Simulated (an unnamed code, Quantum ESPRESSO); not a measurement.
# Mode couplings of MgTl in the Bh ordering in a second program, part 2 of 4

Each step names its level of theory.

So far. Step 2 (Tight relaxation): The largest force is now zero by symmetry and the largest stress component 0.0019 GPa. Step 3 (Second program, ground state): With these potentials, mesh and smearing the cell is at 0.23 GPa. The relaxed cell has a = 3.466, c = 4.992 Å (conventional setting).

The structure was built from a prototype and need not be the compound's stable phase.

## Step 4: Phonons and couplings with ph.x: Fermi–Dirac smearing of 0.1 eV

Level of this step: DFT PBE, scalar-relativistic, plane waves, GBRV ultrasoft pseudopotentials (Quantum ESPRESSO).

ph.x gives each mode's frequency and linewidth; λ of a mode follows from Gaussian double-delta sums over the k mesh, here at four widths.

The input, ph.in:

```
phonons and couplings
 &inputph
    prefix='x',
    outdir='./tmp',
    tr2_ph=1.0d-15,
    fildyn='x.dyn',
    fildvscf='dvscf',
    ldisp=.true.,
    nq1=2,
    nq2=2,
    nq3=2,
    electron_phonon='simple',
    el_ph_ngauss=0,
    el_ph_sigma=0.00734986,
    el_ph_nsigma=4,
    alpha_mix(1)=0.5,
    amass(1)=24.305,
    amass(2)=204.38,
 /
```

On the command line:

```bash
$ OMP_NUM_THREADS=1 mpirun -n 4 ph.x -nk 4 -in ph.in > ph.x.log
```

The log of the run:

```text
[banner, memory and clock lines left out]
Program PHONON v.7.5

     ./tmp/x.save/

     IMPORTANT: XC functional enforced from input :
     Exchange-correlation= PBE
                           (   1   4   3   4   0   0   0)
     Any further DFT definition will be discarded
     Please, verify this is what you really want

     G-vector sticks info

     Check: negative core charge=   -0.000001

     negative rho (up, down):  5.192E-02 0.000E+00
     Reading collected, re-writing distributed wavefunctions in ./tmp/

     Dynamical matrices for ( 2, 2, 2)  uniform grid of q-points
     (   4 q-points):
       N         xq(1)         xq(2)         xq(3)
       1   0.000000000   0.000000000   0.000000000
       2   0.000000000   0.000000000  -0.347126525
       3   0.000000501  -0.577350269   0.000000000
       4   0.000000501  -0.577350269  -0.347126525

     Number and degeneracy of irreps per q-point
       N         xq(1)         xq(2)         xq(3)   N irreps
Eigenvectors exchange needed    1    3
Eigenvectors exchange needed    3    4
       1   0.000000000   0.000000000   0.000000000       4
        2   2   1   1
       2   0.000000000   0.000000000  -0.347126525       4
        1   1   2   2
       3   0.000000501  -0.577350269   0.000000000       6
     No degeneracy
       4   0.000000501  -0.577350269  -0.347126525       6
     No degeneracy

     Saving dvscf to file. Distribute only q points, not irreducible representations.

     Calculation of q =    0.0000000   0.0000000   0.0000000

     phonons and couplings

     bravais-lattice index     =            0
     lattice parameter (alat)  =       6.5492  a.u.
     unit-cell volume          =     350.4155 (a.u.)^3
     number of atoms/cell      =            2
     number of atomic types    =            2
     kinetic-energy cut-off    =      52.0000  Ry
     charge density cut-off    =     416.0000  Ry
     convergence threshold     =      1.0E-15
     beta                      =       0.5000
     number of iterations used =            4
     Exchange-correlation= PBE
                           (   1   4   3   4   0   0   0)

     celldm(1)=    6.54923  celldm(2)=    0.00000  celldm(3)=    0.00000
     celldm(4)=    0.00000  celldm(5)=    0.00000  celldm(6)=    0.00000

     crystal axes: (cart. coord. in units of alat)
               a(1) = (  1.0000  0.0000  0.0000 )
               a(2) = ( -0.5000  0.8660  0.0000 )
               a(3) = (  0.0000  0.0000  1.4404 )

     reciprocal axes: (cart. coord. in units 2 pi/alat)
               b(1) = (  1.0000  0.5774 -0.0000 )
               b(2) = ( -0.0000  1.1547  0.0000 )
               b(3) = (  0.0000 -0.0000  0.6943 )

     Atoms inside the unit cell:

     Cartesian axes

     site n.  atom      mass           positions (alat units)
        1  Mg     24.3050   tau(    1) = (   -0.00000    0.57735    0.36010  )
        2  Tl    204.3800   tau(    2) = (    0.50000    0.28868    1.08030  )

     Computing dynamical matrix for
                    q = (   0.0000000   0.0000000   0.0000000 )

      7 Sym.Ops. (with q -> -q+G )

     G cutoff =  451.9744  (  50233 G-vectors)     FFT grid: ( 45, 45, 64)
     G cutoff =  225.9872  (  17743 G-vectors)  smooth grid: ( 32, 32, 48)

     number of k points=    36  Fermi-Dirac smearing, width (Ry)=  0.0073

     PseudoPot. # 1 for Mg read from file:
     ./pseudo/Mg.upf
     Pseudo is Ultrasoft, Zval = 10.0
     Using radial grid of  821 points,  7 beta functions with:
                l(1) =   0
                l(2) =   0
                l(3) =   0
                l(4) =   1
                l(5) =   1
                l(6) =   2
                l(7) =   2
     Q(r) pseudized with  8 coefficients,  rinner =    1.200   1.200   1.200
                                                       1.200   1.200

     PseudoPot. # 2 for Tl read from file:
     ./pseudo/Tl.upf
     Pseudo is Ultrasoft + core correction, Zval = 13.0
     Using radial grid of  899 points,  6 beta functions with:
                l(1) =   0
                l(2) =   0
                l(3) =   1
                l(4) =   1
                l(5) =   2
                l(6) =   2
     Q(r) pseudized with  6 coefficients,  rinner =    1.100   1.100   1.100
                                                       1.100   1.100

     Mode symmetry, C_3h (-6)   point group:

     Atomic displacements:
     There are    4 irreducible representations

     Representation     1      2 modes -  To be done

     Representation     2      2 modes -  To be done

     Representation     3      1 modes -  To be done

     Representation     4      1 modes -  To be done

     Alpha used in Ewald sum =   2.8000

     negative rho (up, down):  5.192E-02 0.000E+00

     Representation #   1 modes #   1   2

     Self-consistent Calculation

     Pert. #  1: Fermi energy shift (Ry) =     1.4456E-19    -5.0154E-37
     Pert. #  2: Fermi energy shift (Ry) =     1.4456E-19     0.0000E+00

      thresh= 1.000E-02 alpha_mix =  0.500 |ddv_scf|^2 =  8.994E-07

     Pert. #  1: Fermi energy shift (Ry) =    -7.2280E-20    -1.9592E-39
     Pert. #  2: Fermi energy shift (Ry) =    -2.1684E-19     0.0000E+00

      thresh= 9.484E-05 alpha_mix =  0.500 |ddv_scf|^2 =  1.868E-08

     Pert. #  1: Fermi energy shift (Ry) =    -3.6140E-20    -1.2245E-40
     Pert. #  2: Fermi energy shift (Ry) =    -1.8070E-19     5.5101E-40

      thresh= 1.367E-05 alpha_mix =  0.500 |ddv_scf|^2 =  9.789E-10

     Pert. #  1: Fermi energy shift (Ry) =    -7.2280E-20     1.2245E-40
     Pert. #  2: Fermi energy shift (Ry) =    -1.0842E-19    -6.1224E-41

      thresh= 3.129E-06 alpha_mix =  0.500 |ddv_scf|^2 =  4.198E-12

     Pert. #  1: Fermi energy shift (Ry) =     0.0000E+00     0.0000E+00
     Pert. #  2: Fermi energy shift (Ry) =    -1.0842E-19     3.8265E-42

      thresh= 2.049E-07 alpha_mix =  0.500 |ddv_scf|^2 =  1.691E-13

     Pert. #  1: Fermi energy shift (Ry) =    -7.2280E-20     7.6530E-42
     Pert. #  2: Fermi energy shift (Ry) =    -1.0842E-19     7.6530E-42

      thresh= 4.112E-08 alpha_mix =  0.500 |ddv_scf|^2 =  7.106E-15

     Pert. #  1: Fermi energy shift (Ry) =     0.0000E+00     3.8265E-42
     Pert. #  2: Fermi energy shift (Ry) =     0.0000E+00     0.0000E+00

      thresh= 8.430E-09 alpha_mix =  0.500 |ddv_scf|^2 =  1.848E-16

     End of self-consistent calculation

     Convergence has been achieved

     Representation #   2 modes #   3   4

     Self-consistent Calculation

     Pert. #  1: Fermi energy shift (Ry) =     2.3130E-18     2.0062E-36
     Pert. #  2: Fermi energy shift (Ry) =     3.4694E-18    -1.0031E-36

      thresh= 1.000E-02 alpha_mix =  0.500 |ddv_scf|^2 =  1.706E-06

[...]
1.100   1.100

     atomic species   valence    mass     pseudopotential
     Mg               10.00    24.30500     Mg( 1.00)
     Tl               13.00   204.38000     Tl( 1.00)

      6 Sym. Ops. (no inversion) found

   Cartesian axes

     site n.     atom                  positions (alat units)
         1        Mg     tau(   1) = (  -0.0000005   0.5773503   0.3600992  )
         2        Tl     tau(   2) = (   0.4999997   0.2886756   1.0802977  )

     number of k points=   204  Fermi-Dirac smearing, width (Ry)=  0.0073

     Number of k-points >= 100: set verbosity='high' to print them.

     Dense  grid:    50233 G-vectors     FFT dimensions: (  45,  45,  64)

     Smooth grid:    17743 G-vectors     FFT dimensions: (  32,  32,  48)

     Check: negative core charge=   -0.000001

     The potential is recalculated from file :
     ./tmp/_ph0/x.q_4/x.save/charge-density

     negative rho (up, down):  5.192E-02 0.000E+00
     Starting wfcs are   14 atomic +    7 random wfcs

     Band Structure Calculation
     Davidson diagonalization with overlap

     ethr =  4.35E-11,  avg # of iterations = 25.0

     End of band structure calculation

     Number of k-points >= 100: set verbosity='high' to print the bands.

     the Fermi energy is     8.3974 ev

     Writing config to output data dir ./tmp/_ph0/x.q_4/x.save/ :
     XML data file

     phonons and couplings

     bravais-lattice index     =            0
     lattice parameter (alat)  =       6.5492  a.u.
     unit-cell volume          =     350.4155 (a.u.)^3
     number of atoms/cell      =            2
     number of atomic types    =            2
     kinetic-energy cut-off    =      52.0000  Ry
     charge density cut-off    =     416.0000  Ry
     convergence threshold     =      1.0E-15
     beta                      =       0.5000
     number of iterations used =            4
     Exchange-correlation= PBE
                           (   1   4   3   4   0   0   0)

     celldm(1)=    6.54923  celldm(2)=    0.00000  celldm(3)=    0.00000
     celldm(4)=    0.00000  celldm(5)=    0.00000  celldm(6)=    0.00000

     crystal axes: (cart. coord. in units of alat)
               a(1) = (  1.0000  0.0000  0.0000 )
               a(2) = ( -0.5000  0.8660  0.0000 )
               a(3) = (  0.0000  0.0000  1.4404 )

     reciprocal axes: (cart. coord. in units 2 pi/alat)
               b(1) = (  1.0000  0.5774 -0.0000 )
               b(2) = ( -0.0000  1.1547  0.0000 )
               b(3) = (  0.0000 -0.0000  0.6943 )

     Atoms inside the unit cell:

     Cartesian axes

     site n.  atom      mass           positions (alat units)
        1  Mg     24.3050   tau(    1) = (   -0.00000    0.57735    0.36010  )
        2  Tl    204.3800   tau(    2) = (    0.50000    0.28868    1.08030  )

     Computing dynamical matrix for
                    q = (   0.0000005  -0.5773503  -0.3471265 )

      3 Sym.Ops. (with q -> -q+G )

     G cutoff =  451.9744  (  50233 G-vectors)     FFT grid: ( 45, 45, 64)
     G cutoff =  225.9872  (  17743 G-vectors)  smooth grid: ( 32, 32, 48)

     number of k points=   204  Fermi-Dirac smearing, width (Ry)=  0.0073

     PseudoPot. # 1 for Mg read from file:
     ./pseudo/Mg.upf
     Pseudo is Ultrasoft, Zval = 10.0
     Using radial grid of  821 points,  7 beta functions with:
[...]
l(6) =   2
                l(7) =   2
     Q(r) pseudized with  8 coefficients,  rinner =    1.200   1.200   1.200
                                                       1.200   1.200

     PseudoPot. # 2 for Tl read from file:
     ./pseudo/Tl.upf
     Pseudo is Ultrasoft + core correction, Zval = 13.0
     Using radial grid of  899 points,  6 beta functions with:
                l(1) =   0
                l(2) =   0
                l(3) =   1
                l(4) =   1
                l(5) =   2
                l(6) =   2
     Q(r) pseudized with  6 coefficients,  rinner =    1.100   1.100   1.100
                                                       1.100   1.100

     Atomic displacements:
     There are    6 irreducible representations

     Representation     1      1 modes -  To be done

     Representation     2      1 modes -  To be done

     Representation     3      1 modes -  To be done

     Representation     4      1 modes -  To be done

     Representation     5      1 modes -  To be done

     Representation     6      1 modes -  To be done

     Alpha used in Ewald sum =   2.8000

     negative rho (up, down):  5.192E-02 0.000E+00

     Representation #   1 mode #   1

     Self-consistent Calculation

[...]
End of self-consistent calculation

     Convergence has been achieved

     Representation #   2 mode #   2

     Self-consistent Calculation

[...]
End of self-consistent calculation

     Convergence has been achieved

     Representation #   3 mode #   3

     Self-consistent Calculation

[...]
End of self-consistent calculation

     Convergence has been achieved

     Representation #   4 mode #   4

     Self-consistent Calculation

[...]
End of self-consistent calculation

     Convergence has been achieved

     Representation #   5 mode #   5

     Self-consistent Calculation

[...]
End of self-consistent calculation

     Convergence has been achieved

     Representation #   6 mode #   6

     Self-consistent Calculation

[...]
thresh= 3.357E-04 alpha_mix =  0.500 |ddv_scf|^2 =  1.885E-08

      thresh= 1.373E-05 alpha_mix =  0.500 |ddv_scf|^2 =  2.569E-09

      thresh= 5.069E-06 alpha_mix =  0.500 |ddv_scf|^2 =  3.149E-10

      thresh= 1.775E-06 alpha_mix =  0.500 |ddv_scf|^2 =  1.322E-11

      thresh= 3.636E-07 alpha_mix =  0.500 |ddv_scf|^2 =  7.286E-13

      thresh= 8.536E-08 alpha_mix =  0.500 |ddv_scf|^2 =  6.782E-14

      thresh= 2.604E-08 alpha_mix =  0.500 |ddv_scf|^2 =  4.551E-15

      thresh= 6.746E-09 alpha_mix =  0.500 |ddv_scf|^2 =  3.357E-16

     End of self-consistent calculation

     Convergence has been achieved

     Number of q in the star =    3
     List of q in the star:
          1   0.000000501  -0.577350269  -0.347126525
          2  -0.500000251   0.288674700  -0.347126525
          3   0.499999749   0.288675569  -0.347126525

     Diagonalizing the dynamical matrix

     q = (    0.000000501  -0.577350269  -0.347126525 )

 **************************************************************************
     freq (    1) =       1.337359 [THz] =      44.609508 [cm-1]
     freq (    2) =       1.505329 [THz] =      50.212385 [cm-1]
     freq (    3) =       2.037474 [THz] =      67.962827 [cm-1]
     freq (    4) =       3.164239 [THz] =     105.547655 [cm-1]
     freq (    5) =       4.923977 [THz] =     164.246201 [cm-1]
     freq (    6) =       5.205723 [THz] =     173.644215 [cm-1]
 **************************************************************************

     Gaussian Broadening:   0.007 Ry, ngauss=   0
     DOS =  1.496271 states/spin/Ry/Unit Cell at Ef=  8.449286 eV
     double delta at Ef =  0.000467
[...]
Gaussian Broadening:   0.015 Ry, ngauss=   0
     DOS =  2.802624 states/spin/Ry/Unit Cell at Ef=  8.405688 eV
     double delta at Ef =  3.992165
[...]
Gaussian Broadening:   0.022 Ry, ngauss=   0
     DOS =  3.817970 states/spin/Ry/Unit Cell at Ef=  8.390726 eV
     double delta at Ef = 23.090549
[...]
lambda(    5)=  0.0435   gamma=    3.84 GHz
     lambda(    6)=  0.0147   gamma=    1.46 GHz

     Gaussian Broadening:   0.029 Ry, ngauss=   0
     DOS =  4.490219 states/spin/Ry/Unit Cell at Ef=  8.380957 eV
     double delta at Ef = 39.457681
     lambda(    1)=  0.0903   gamma=    0.69 GHz
     lambda(    2)=  0.0822   gamma=    0.80 GHz
     lambda(    3)=  0.1030   gamma=    1.83 GHz
     lambda(    4)=  0.0555   gamma=    2.38 GHz
     lambda(    5)=  0.0674   gamma=    7.00 GHz
     lambda(    6)=  0.0236   gamma=    2.74 GHz
```

This step gave:

```yaml
highest_frequency_solved_or_plainly_interpolated: 189.2 cm⁻¹
omega_log_against_width: 14.87, 10.89, 9.543, 9.176 meV, at widths 0.1 to 0.4 eV
```

As ph.x prints them, no sum rule imposed; at the zone centre the sum is no linewidth. Double-delta sums:

```
q1   q2   q3  star  mode  omega (meV)  lambda_q, sigma 0.1 eV  lambda_q, sigma 0.2 eV  lambda_q, sigma 0.3 eV  lambda_q, sigma 0.4 eV  half width at sigma 0.2 (meV)
 0    0    0     1     1       0.4568                       0                       0                       0                       0                        3.31e-4
 0    0    0     1     2       0.9066                       0                       0                       0                       0                        2.07e-4
 0    0    0     1     3       0.9066                       0                       0                       0                       0                        2.07e-4
 0    0    0     1     4        10.15                  0.0338                  0.0327                  0.0333                  0.0331                       0.002192
 0    0    0     1     5        10.15                  0.0338                  0.0327                  0.0333                  0.0331                       0.002192
 0    0    0     1     6        23.46                       0                  0.0014                  0.0021                  0.0021                        4.96e-4
 0    0  0.5     1     1        3.613                  0.0055                  0.3877                  0.4335                  0.3696                       0.003267
 0    0  0.5     1     2        3.613                  0.0055                  0.3877                  0.4335                  0.3696                       0.003267
 0    0  0.5     1     3        8.017                  0.0028                  0.0693                  0.0833                  0.0764                       0.002895
 0    0  0.5     1     4        8.947                 9.00e-4                   0.022                  0.0238                  0.0192                       0.001158
 0    0  0.5     1     5        8.947                 9.00e-4                   0.022                  0.0238                  0.0192                       0.001158
 0    0  0.5     1     6        19.31                  0.0075                  0.5306                  0.5845                  0.4764                         0.1281
 0  0.5    0     3     1        5.118                       0                  0.0099                  0.0603                  0.1117                        1.65e-4
 0  0.5    0     3     2        6.208                       0                  0.0469                  0.1752                  0.2077                       0.001158
 0  0.5    0     3     3        9.802                  0.5136                  0.1894                  0.1449                  0.1336                        0.01179
 0  0.5    0     3     4        14.52                       0                 8.00e-4                  0.0046                  0.0082                        8.27e-5
 0  0.5    0     3     5        19.14                  0.8683                  0.4441                  0.3256                  0.2691                         0.1053
 0  0.5    0     3     6        19.65                       0                  0.0128                  0.0502                  0.0578                       0.003184
 0  0.5  0.5     3     1        5.531                       0                  0.0184                  0.0679                  0.0903                        3.72e-4
 0  0.5  0.5     3     2        6.226                       0                   0.008                  0.0471                  0.0822                        2.07e-4
 0  0.5  0.5     3     3        8.426                       0                  0.0141                   0.067                   0.103                        6.62e-4
 0  0.5  0.5     3     4        13.09                       0                  0.0118                  0.0442                  0.0555                       0.001323
 0  0.5  0.5     3     5        20.36                       0                  0.0102                  0.0435                  0.0674                        0.00273
 0  0.5  0.5     3     6        21.53                       0                  0.0028                  0.0147                  0.0236                        8.27e-4
```

Mean over the q mesh without its centre; few wavevectors enter, so none of the widths can be taken as converged. Coupling constant λ, lambda against Gaussian width:

```
Gaussian width (eV)  coupling constant λ, lambda
              0.100                        0.596
              0.200                        0.532
              0.300                        0.674
              0.400                        0.709
```

λ runs from 0.596 at 0.1 eV to 0.709 at 0.4 eV.

(Part 2 of 4 ends here.)

[Logs are printed without paths, hosts, clocks, repeated set-up lines and the standing remarks that a program may print on its own settings, such as how far it seeks lower states.]

[Hosts, paths, dates, database ids (printed as entryN), source tags and the programs' standing remarks are cut or masked in the printed files.]
